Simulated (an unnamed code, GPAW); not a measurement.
# In2S2 monolayer: converging a work function, part 2 of 3

Wanted: a convergence study on the slab In2S2 monolayer. Where a layer proves gapped, the work function hangs on where the smearing puts the Fermi level, and the band edges take its place.

GPAW 26.7.0 and the unnamed code; unnamed-code plane waves; layer without images along its normal, relaxation of atoms and in-plane cell (the session's first sound run).

So far. Step 2 (Relaxation): The relaxation lowered the energy of the cell by 0.0734 eV.

## (3) The slab's potential

The work function is the vacuum plateau of the electrostatic potential less the Fermi level; a dipole layer lets the two faces have plateaus of their own.

This step: GPAW, PAW setups; slab in vacuum (GPAW 26.7.0).

The cell differs from the one that the last finished run ended in (c 33.825 → 19.178 Å).

Contents of run.py:

```python
import json
import numpy as np
from ase import Atoms
from gpaw import GPAW, PW

slab = Atoms(
    ['S', 'In', 'In', 'S'],
    positions=[
        [-0.00000, 2.26453, 7.00000],
        [0.00000, -0.00000, 8.17573],
        [0.00000, -0.00000, 11.00250],
        [-0.00000, 2.26453, 12.17824]],
    cell=[[3.92228, 0.0, 0.0], [-1.96114, 3.39679, 0.0], [0.0, 0.0, 19.1782]],
    pbc=[True, True, False])

slab.calc = GPAW(mode=PW(400), xc='PBE', kpts={'size': (9, 9, 1), 'gamma': True},
                 occupations={'name': 'fermi-dirac', 'width': 0.05}, nbands='140%',
                 convergence={'density': 1e-05}, maxiter=200,
                 poissonsolver={'dipolelayer': 'xy'},
                 symmetry={'tolerance': 1e-3}, txt='slab.txt')
result = {}
energy = slab.get_potential_energy()
fermi = slab.calc.get_fermi_level()
v = slab.calc.get_electrostatic_potential().mean((0, 1)) - fermi
n = slab.calc.get_pseudo_density().mean((0, 1))
L = slab.cell[2, 2]
z = np.arange(len(v)) * L / len(v)
low, high = slab.positions[:, 2].min(), slab.positions[:, 2].max()
below, above = np.interp([low - 4.8, high + 4.8], z, v)
slopes = [np.interp(x, z, np.gradient(v, z)) for x in (low - 4.8, high + 4.8)]
eps = np.array([[slab.calc.get_eigenvalues(k, s) for k in range(len(slab.calc.get_ibz_k_points()))]
                for s in range(slab.calc.get_number_of_spins())]) - fermi
top, bottom = eps[eps < 0].max(), eps[eps > 0].min()
dipole = slab.get_dipole_moment()[2]
print(f'energy {energy:.4f} eV, Fermi level {fermi:.4f} eV, dipole {dipole:.5f} e A')
print(f'potential 4.8 A off the faces, from the Fermi level: lower {below:.4f} eV, upper {above:.4f} eV')
print(f'slope of the potential there: lower {slopes[0]:.5f}, upper {slopes[1]:.5f} eV/A')
print(f'nearest levels on the mesh: {top:.4f} and {bottom:.4f} eV')
print('magnetic moment', round(slab.get_magnetic_moment(), 3))
result.update(energy=energy, fermi=fermi, dipole=dipole, below=below, above=above, slopes=slopes, edges=[top, bottom],
              z=z.tolist(), v=v.tolist(), n=n.tolist(), positions=slab.positions.tolist(),
              forces=slab.get_forces(apply_constraint=False).tolist(), moments=slab.get_magnetic_moments().tolist())
json.dump(result, open('result.json', 'w'))
```

Command:

```bash
$ OMP_NUM_THREADS=1 OPENBLAS_NUM_THREADS=2 python run.py
```

The log of the run:

```text
energy -15.6064 eV, Fermi level -1.2235 eV, dipole 0.00052 e A
potential 4.8 A off the faces, from the Fermi level: lower 5.4589 eV, upper 5.4527 eV
slope of the potential there: lower -0.00017, upper 0.00017 eV/A
nearest levels on the mesh: -0.8898 and 0.7537 eV
magnetic moment 0.0
```

Numbers from this step:

```
dipole along the normal                    : 5.24e-4 e·Å
levels nearest the Fermi level on the mesh : -0.8898, 0.7537 eV from the Fermi level
upper work function                        : 5.453 eV
lower work function                        : 5.459 eV
upper ionisation energy                    : 6.343 eV
```

The electrostatic potential energy of an electron (without an applied field's), less the Fermi level, planar mean oscillates, so the rows of the table below give means over windows of 1 Å about each position, cut where the curve ends. Its maxima inside the range that stand out by 2 % of the span (Å: eV): 7.6: -7.78, 9.6: 2.26, 11.6: -7.79. Its minima: 7.0: -12.5, 8.2: -13.5, 11.0: -13.5, 12.1: -12.5.

Electrostatic potential energy of an electron (without an applied field's), less the Fermi level, planar mean against z; means over each step:

| z (Å) | electrostatic potential energy of an electron (without an applied field's), less the Fermi level, planar mean (eV) |
| --- | --- |
| 0 | 5.46 |
| 1 | 5.46 |
| 2 | 5.46 |
| 3 | 5.46 |
| 4 | 5.45 |
| 5 | 5.35 |
| 6 | 3.14 |
| 7 | -8.87 |
| 8 | -11.0 |
| 9 | -1.64 |
| 10 | 0.0618 |
| 11 | -10.9 |
| 12 | -9.62 |
| 13 | 1.57 |
| 14 | 5.26 |
| 15 | 5.44 |
| 16 | 5.45 |
| 17 | 5.45 |
| 18 | 5.45 |
| 19 | 5.45 |

Pseudo valence density, planar mean against z:

| z (Å) | pseudo valence density, planar mean (e/Å³) |
| --- | --- |
| 0.00 | 0 |
| 0.64 | 0 |
| 1.28 | 0 |
| 1.92 | 0 |
| 2.56 | 2.6e-6 |
| 3.20 | 1.7e-5 |
| 3.84 | 1.1e-4 |
| 4.47 | 7.7e-4 |
| 5.33 | 0.0107 |
| 5.97 | 0.0755 |
| 6.61 | 0.282 |
| 7.25 | 0.382 |
| 7.88 | 0.753 |
| 8.52 | 0.552 |
| 9.16 | 0.112 |
| 9.80 | 0.0869 |
| 10.44 | 0.289 |
| 11.08 | 1.03 |
| 11.72 | 0.439 |
| 12.36 | 0.293 |
| 13.00 | 0.134 |
| 13.64 | 0.0208 |
| 14.49 | 0.00148 |
| 15.13 | 2.1e-4 |
| 15.77 | 3.2e-5 |
| 16.41 | 5.1e-6 |
| 17.05 | 0 |
| 17.69 | 0 |
| 18.33 | 0 |
| 18.97 | 0 |

The layer is gapped, so the Fermi level lies somewhere inside the gap, set by smearing and numerics, and these work functions are no property of the material; the band edges below the vacuum level are. The potential is flat to 1.7e-4 eV/Å where it is read, so the vacuum is wide enough. The geometry is the other program's minimum; here the largest force on a free atom is 0.020 eV/Å.

## (4) Cutoff 200

The cutoff limits how sharply the smooth valence waves can vary, which tells mostly near the atoms.

Edit run.py of step 3 so:

```diff
@@ -15,3 +15,3 @@
 
-slab.calc = GPAW(mode=PW(400), xc='PBE', kpts={'size': (9, 9, 1), 'gamma': True},
+slab.calc = GPAW(mode=PW(200), xc='PBE', kpts={'size': (9, 9, 1), 'gamma': True},
                  occupations={'name': 'fermi-dirac', 'width': 0.05}, nbands='140%',
```

The log of the run:

```text
energy -13.5202 eV, Fermi level -1.2314 eV, dipole 0.00052 e A
potential 4.8 A off the faces, from the Fermi level: lower 5.4791 eV, upper 5.4729 eV
slope of the potential there: lower -0.00155, upper 0.00155 eV/A
nearest levels on the mesh: -0.8834 and 0.7477 eV
magnetic moment 0.0
```

The run finished. A setting was moved off its sound value on purpose, so it serves as a test and not as the result.

The fault put into the input: a cutoff under that of the base run: the energy of the cell lies 2.1 eV from the base value, and the gap on the mesh is 1.63 eV against 1.64 (ecut = 200).

Side by side:

```
                    quantity  this run  sound run  difference
    upper work function (eV)    5.4729     5.4527      0.0202
    lower work function (eV)    5.4791     5.4589      0.0202
upper ionisation energy (eV)    6.3563     6.3425      0.0137
```

## (5) Cutoff 300

The cutoff limits how sharply the smooth valence waves can vary, which tells mostly near the atoms.

Edit run.py of step 4 so:

```diff
@@ -15,3 +15,3 @@
 
-slab.calc = GPAW(mode=PW(200), xc='PBE', kpts={'size': (9, 9, 1), 'gamma': True},
+slab.calc = GPAW(mode=PW(300), xc='PBE', kpts={'size': (9, 9, 1), 'gamma': True},
                  occupations={'name': 'fermi-dirac', 'width': 0.05}, nbands='140%',
```

The log of the run:

```text
energy -14.8450 eV, Fermi level -1.2258 eV, dipole 0.00052 e A
potential 4.8 A off the faces, from the Fermi level: lower 5.4624 eV, upper 5.4562 eV
slope of the potential there: lower -0.00023, upper 0.00023 eV/A
nearest levels on the mesh: -0.8853 and 0.7484 eV
magnetic moment 0.0
```

The run finished. A setting was moved off its sound value on purpose, so it serves as a test and not as the result.

The fault put into the input: a cutoff under that of the base run: the energy of the cell lies 0.76 eV from the base value, and the gap on the mesh is 1.63 eV against 1.64 (ecut = 300).

Side by side:

```csv
quantity,this run,sound run,difference
upper work function (eV),5.4562,5.4527,0.00348
lower work function (eV),5.4624,5.4589,0.00348
upper ionisation energy (eV),6.3415,6.3425,-0.00109
```

## (6) Cutoff 700: ecut = 700

The cutoff limits how sharply the smooth valence waves can vary, which tells mostly near the atoms.

Edit run.py of step 5 so:

```diff
@@ -15,3 +15,3 @@
 
-slab.calc = GPAW(mode=PW(300), xc='PBE', kpts={'size': (9, 9, 1), 'gamma': True},
+slab.calc = GPAW(mode=PW(700), xc='PBE', kpts={'size': (9, 9, 1), 'gamma': True},
                  occupations={'name': 'fermi-dirac', 'width': 0.05}, nbands='140%',
```

The log of the run:

```text
energy -15.9246 eV, Fermi level -1.2215 eV, dipole 0.00052 e A
potential 4.8 A off the faces, from the Fermi level: lower 5.4555 eV, upper 5.4493 eV
slope of the potential there: lower -0.00007, upper 0.00007 eV/A
nearest levels on the mesh: -0.8913 and 0.7546 eV
magnetic moment 0.0
```

Numbers from this step:

```
dipole along the normal                    : 5.23e-4 e·Å
levels nearest the Fermi level on the mesh : -0.8913, 0.7546 eV from the Fermi level
upper work function                        : 5.449 eV
lower work function                        : 5.455 eV
upper ionisation energy                    : 6.341 eV
```

The electrostatic potential energy of an electron (without an applied field's), less the Fermi level, planar mean oscillates, so the rows of the table below give means over windows of 1 Å about each position, cut where the curve ends. Its maxima inside the range that stand out by 2 % of the span (Å: eV): 7.5: -7.76, 9.6: 2.26, 11.7: -7.77. Its minima: 7.0: -12.5, 8.2: -13.6, 11.0: -13.6, 12.1: -12.5.

Table of electrostatic potential energy of an electron (without an applied field's), less the Fermi level, planar mean by z; means over each step:

```
z (Å)  electrostatic potential energy of an electron (without an applied field's), less the Fermi level, planar mean (eV)
    0                                                                                                                5.45
    1                                                                                                                5.46
    2                                                                                                                5.46
    3                                                                                                                5.46
    4                                                                                                                5.45
    5                                                                                                                5.35
    6                                                                                                                3.13
    7                                                                                                               -8.87
    8                                                                                                               -11.0
    9                                                                                                               -1.63
   10                                                                                                              0.0829
   11                                                                                                               -10.9
   12                                                                                                               -9.64
   13                                                                                                                1.58
   14                                                                                                                5.26
   15                                                                                                                5.44
   16                                                                                                                5.45
   17                                                                                                                5.45
   18                                                                                                                5.45
   19                                                                                                                5.45
```

Pseudo valence density, planar mean against z:

z (Å), pseudo valence density, planar mean (e/Å³) and a bar:
```
      3.5       0.00 
      4.0       0.00 
      4.5       0.00 
      5.0       0.00 
      5.5       0.02 #
      6.0       0.08 ##
      6.5       0.25 #######
      7.0       0.30 #########
      7.5       0.45 #############
      8.0       0.92 ###########################
      8.5       0.60 #################
      9.0       0.16 #####
      9.5       0.08 ##
     10.0       0.11 ###
     10.5       0.35 ##########
     11.0       1.03 ##############################
     11.5       0.52 ###############
     12.0       0.36 ##########
     12.5       0.29 ########
     13.0       0.14 ####
     13.5       0.03 #
     14.0       0.01 
     14.5       0.00 
     15.0       0.00 
     15.5       0.00
```

The highest filled level lies 0.891 eV under the Fermi level, so the ionisation energy from the upper face is 5.449 + 0.891 = 6.341 eV, against 6.343 eV in the base run.

## (7) K mesh 3×3

The mesh in the plane samples the bands: a metal's Fermi level needs it dense, and band edges must lie on it.

Edit run.py of step 6 so:

```diff
@@ -15,3 +15,3 @@
 
-slab.calc = GPAW(mode=PW(700), xc='PBE', kpts={'size': (9, 9, 1), 'gamma': True},
+slab.calc = GPAW(mode=PW(400), xc='PBE', kpts={'size': (3, 3, 1), 'gamma': True},
                  occupations={'name': 'fermi-dirac', 'width': 0.05}, nbands='140%',
```

The log of the run:

```text
energy -15.3559 eV, Fermi level -1.2859 eV, dipole 0.00052 e A
potential 4.8 A off the faces, from the Fermi level: lower 5.5126 eV, upper 5.5064 eV
slope of the potential there: lower -0.00017, upper 0.00017 eV/A
nearest levels on the mesh: -0.8606 and 0.8546 eV
magnetic moment 0.0
```

The run finished with changed settings (kpts = [3, 3]); it serves as a test.

The two runs compared:

| quantity | this run | sound run | difference |
| --- | --- | --- | --- |
| upper work function (eV) | 5.5064 | 5.4527 | 0.0536 |
| lower work function (eV) | 5.5126 | 5.4589 | 0.0536 |
| upper ionisation energy (eV) | 6.3669 | 6.3425 | 0.0244 |

One result that differs is the upper work function, 5.51 eV against 5.45 eV.

## (8) K mesh 5×5

The mesh in the plane samples the bands: a metal's Fermi level needs it dense, and band edges must lie on it.

Edit run.py of step 7 so:

```diff
@@ -15,3 +15,3 @@
 
-slab.calc = GPAW(mode=PW(400), xc='PBE', kpts={'size': (3, 3, 1), 'gamma': True},
+slab.calc = GPAW(mode=PW(400), xc='PBE', kpts={'size': (5, 5, 1), 'gamma': True},
                  occupations={'name': 'fermi-dirac', 'width': 0.05}, nbands='140%',
```

The log of the run:

```text
energy -15.5942 eV, Fermi level -1.2466 eV, dipole 0.00052 e A
potential 4.8 A off the faces, from the Fermi level: lower 5.4813 eV, upper 5.4751 eV
slope of the potential there: lower -0.00017, upper 0.00017 eV/A
nearest levels on the mesh: -0.8712 and 0.7795 eV
magnetic moment 0.0
```

The run finished with changed settings (kpts = [5, 5]); it serves as a test.

The two runs compared:

```
                    quantity  this run  sound run  difference
    upper work function (eV)    5.4751     5.4527      0.0224
    lower work function (eV)    5.4813     5.4589      0.0224
upper ionisation energy (eV)    6.3463     6.3425     0.00379
```

## (9) K mesh 14×14: kpts = [14, 14]

The mesh in the plane samples the bands: a metal's Fermi level needs it dense, and band edges must lie on it.

Edit run.py of step 8 so:

```diff
@@ -15,3 +15,3 @@
 
-slab.calc = GPAW(mode=PW(400), xc='PBE', kpts={'size': (5, 5, 1), 'gamma': True},
+slab.calc = GPAW(mode=PW(400), xc='PBE', kpts={'size': (14, 14, 1), 'gamma': True},
                  occupations={'name': 'fermi-dirac', 'width': 0.05}, nbands='140%',
```

The log of the run:

```text
energy -15.6058 eV, Fermi level -1.2027 eV, dipole 0.00052 e A
potential 4.8 A off the faces, from the Fermi level: lower 5.4381 eV, upper 5.4319 eV
slope of the potential there: lower -0.00017, upper 0.00017 eV/A
nearest levels on the mesh: -0.9112 and 0.7328 eV
magnetic moment 0.0
```

Numbers from this step:

```yaml
dipole_along_the_normal: 5.24e-4 e·Å
levels_nearest_the_fermi_level_on_the_mesh: -0.9112, 0.7328 eV from the Fermi level
upper_work_function: 5.432 eV
lower_work_function: 5.438 eV
upper_ionisation_energy: 6.343 eV
```

The highest filled level lies 0.911 eV under the Fermi level, so the ionisation energy from the upper face is 5.432 + 0.911 = 6.343 eV, against 6.343 eV in the base run.

## (10) Scheme Marzari-Vanderbilt, smearing 0.2

Smearing changes the occupations near the Fermi level, and with them the level itself. Smearing helps the SCF of a metal converge, but it blurs occupations at band edges near the Fermi level.

Edit run.py of step 9 so:

```diff
@@ -15,4 +15,4 @@
 
-slab.calc = GPAW(mode=PW(400), xc='PBE', kpts={'size': (14, 14, 1), 'gamma': True},
-                 occupations={'name': 'fermi-dirac', 'width': 0.05}, nbands='140%',
+slab.calc = GPAW(mode=PW(400), xc='PBE', kpts={'size': (9, 9, 1), 'gamma': True},
+                 occupations={'name': 'marzari-vanderbilt', 'width': 0.2}, nbands='140%',
                  convergence={'density': 1e-05}, maxiter=200,
```

The log of the run:

```text
energy -15.5952 eV, Fermi level -1.9715 eV, dipole 0.00052 e A
potential 4.8 A off the faces, from the Fermi level: lower 6.2043 eV, upper 6.1981 eV
slope of the potential there: lower -0.00017, upper 0.00017 eV/A
nearest levels on the mesh: -0.1389 and 1.5040 eV
magnetic moment 0.0
```

This step gave:

```
levels nearest the Fermi level on the mesh : -0.1389, 1.504 eV from the Fermi level
upper work function                        : 6.198 eV
lower work function                        : 6.204 eV
```

The highest filled level lies 0.139 eV under the Fermi level, so the ionisation energy from the upper face is 6.198 + 0.139 = 6.337 eV, against 6.343 eV in the base run.

## (11) All levels side by side

The runs compared:

```csv
no.,run,upper work function (eV),lower work function (eV)
1,pw,5.453,5.459
2,cutoff 700,5.449,5.455
3,k mesh 14×14,5.432,5.438
4,"scheme Marzari-Vanderbilt, smearing 0.2",6.198,6.204
```

(Continued in part 3 of 3.)

[Logs are printed without paths, hosts, clocks, repeated set-up lines and the standing remarks that a program may print on its own settings, such as how far it seeks lower states.]

[Hosts, paths, dates, database ids (printed as entryN), source tags and the programs' standing remarks are cut or masked in the printed files.]
